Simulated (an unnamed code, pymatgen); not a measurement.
# Powder patterns of K₃F with pymatgen

Aim: the powder lines of K3F, from the structure by a short script. A made-up structure: cell and coordinates come from a r2SCAN relaxation of a made-up starting structure.

Library: pymatgen 2026.9.24; kinematic powder X-ray diffraction, neutral independent atoms without anomalous dispersion, Lorentz-polarisation factor of an unpolarised beam without monochromator.

## Run 1: X-rays of λ = 0.5 Å

Contents of run.py:

```python
from pymatgen.analysis.diffraction.xrd import XRDCalculator
from pymatgen.core import Lattice, Structure

s = Structure.from_spacegroup(
    "Pm-3m", Lattice.cubic(5.69632),
    ["K", "F"],
    [[0.5, 0.5, 0],
     [0, 0, 0]], tol=1e-3)
print(s.composition.formula, "|", len(s), "sites | density %.3f g/cm^3" % s.density)
calc = XRDCalculator(wavelength=0.5, debye_waller_factors={"K": 1.66, "F": 1.84})
pat = calc.get_pattern(s, two_theta_range=(1, 18))
from math import pi
print("  2theta        Q        d        I  hkl")
for tt, d, i, hkls in zip(pat.x, pat.d_hkls, pat.y, pat.hkls):
    if i >= 1:
        print(f"{tt:8.3f} {2 * pi / d:8.4f} {d:8.4f} {i:8.2f}  " + " ".join("(" + " ".join(map(str, h["hkl"])) + ")x%d" % h["multiplicity"] for h in hkls))
```

```console
$ python run.py
```

```text
K3 F1 | 4 sites | density 1.224 g/cm^3
  2theta        Q        d        I  hkl
   5.031   1.1030   5.6963     6.35  (1 0 0)x6
   7.117   1.5599   4.0279     5.40  (1 1 0)x12
   8.719   1.9105   3.2888   100.00  (1 1 1)x8
  10.071   2.2061   2.8482    49.40  (2 0 0)x6
  11.264   2.4664   2.5475     3.03  (2 1 0)x24
  12.343   2.7018   2.3255     2.29  (2 1 1)x24
  14.261   3.1198   2.0140    31.54  (2 2 0)x12
  15.132   3.3091   1.8988     1.51  (2 2 1)x24 (3 0 0)x6
  15.955   3.4881   1.8013     1.02  (3 1 0)x24
  16.739   3.6583   1.7175    34.83  (3 1 1)x24
  17.489   3.8210   1.6444     9.78  (2 2 2)x8
```

It took 1.4 s on 4 threads of INTEL(R) XEON(R) PLATINUM 8581C CPU @ 2.10GHz (Emerald Rapids) (shared host), peak memory 0.19 GiB.

11 lines are printed; the strongest is 111 at 8.72° (d = 3.289 Å).

## Run 2: X-rays of λ = 0.5 Å, another structure (K3F, P6_3/mmc)

Changes to run.py:

```diff
@@ -5 +5 @@
-    "Pm-3m", Lattice.cubic(5.69632),
+    "P6_3/mmc", Lattice.hexagonal(11.16993, 3.6773),
@@ -7,2 +7,2 @@
-    [[0.5, 0.5, 0],
-     [0, 0, 0]], tol=1e-3)
+    [[0.22869, 0.45738, 0.25],
+     [1/3, 2/3, 0.75]], tol=1e-3)
```

```console
$ python run.py
```

```text
K6 F2 | 8 sites | density 1.139 g/cm^3
  2theta        Q        d        I  hkl
   2.962   0.6495   9.6734   100.00  (1 0 -1 0)x6
   5.131   1.1250   5.5850    16.53  (2 -1 -1 0)x6
   5.926   1.2991   4.8367    40.01  (2 0 -2 0)x6
   7.842   1.7185   3.6562    42.41  (3 -1 -2 0)x12
   8.342   1.8279   3.4373    31.98  (1 0 -1 1)x12
   8.893   1.9486   3.2245     7.79  (3 0 -3 0)x6
   9.798   2.1464   2.9273    26.09  (2 0 -2 1)x12
  10.693   2.3419   2.6829    18.17  (4 -1 -3 0)x12
  11.066   2.4234   2.5928     8.84  (3 -1 -2 1)x24
  11.837   2.5916   2.4244    44.47  (3 0 -3 1)x12
  11.867   2.5981   2.4184    12.88  (4 0 -4 0)x6
  13.247   2.8990   2.1674    39.42  (4 -1 -3 1)x24
  14.215   3.1096   2.0206     1.12  (4 0 -4 1)x12
  15.121   3.3069   1.9000     4.47  (5 -2 -3 1)x24
  15.435   3.3751   1.8617    15.13  (6 -3 -3 0)x6
  15.629   3.4173   1.8386     5.20  (0 0 0 2)x2
  15.697   3.4321   1.8307     1.60  (5 -1 -4 1)x24
  15.720   3.4370   1.8281     2.28  (6 -2 -4 0)x12
  15.911   3.4785   1.8063     2.10  (1 0 -1 2)x12
  16.546   3.6164   1.7374     2.88  (6 -1 -5 0)x12
  16.728   3.6559   1.7187     3.40  (2 0 -2 2)x12
  16.792   3.6697   1.7122     1.95  (5 0 -5 1)x12
  17.508   3.8251   1.6426     6.57  (3 -1 -2 2)x24
  17.569   3.8383   1.6370     4.82  (6 -2 -4 1)x24
```

Time and hardware: 1.4 s on 4 threads of INTEL(R) XEON(R) PLATINUM 8581C CPU @ 2.10GHz (Emerald Rapids) (shared host), peak memory 0.19 GiB.

24 lines are printed; the strongest is 100 at 2.96° (d = 9.673 Å).

**Reading.** The cell of run 1 is cubic, Pm-3m. In the true structure no condition holds for general hkl: the lattice is primitive. The space group sets no further condition on zones or rows. Absences alone leave P23, Pm-3, P432, P-43m and Pm-3m; intensities must choose among them.

[Logs are printed without paths, hosts, clocks, repeated set-up lines and the standing remarks that a program may print on its own settings, such as how far it seeks lower states.]

[A formula made up here can match a known compound.]
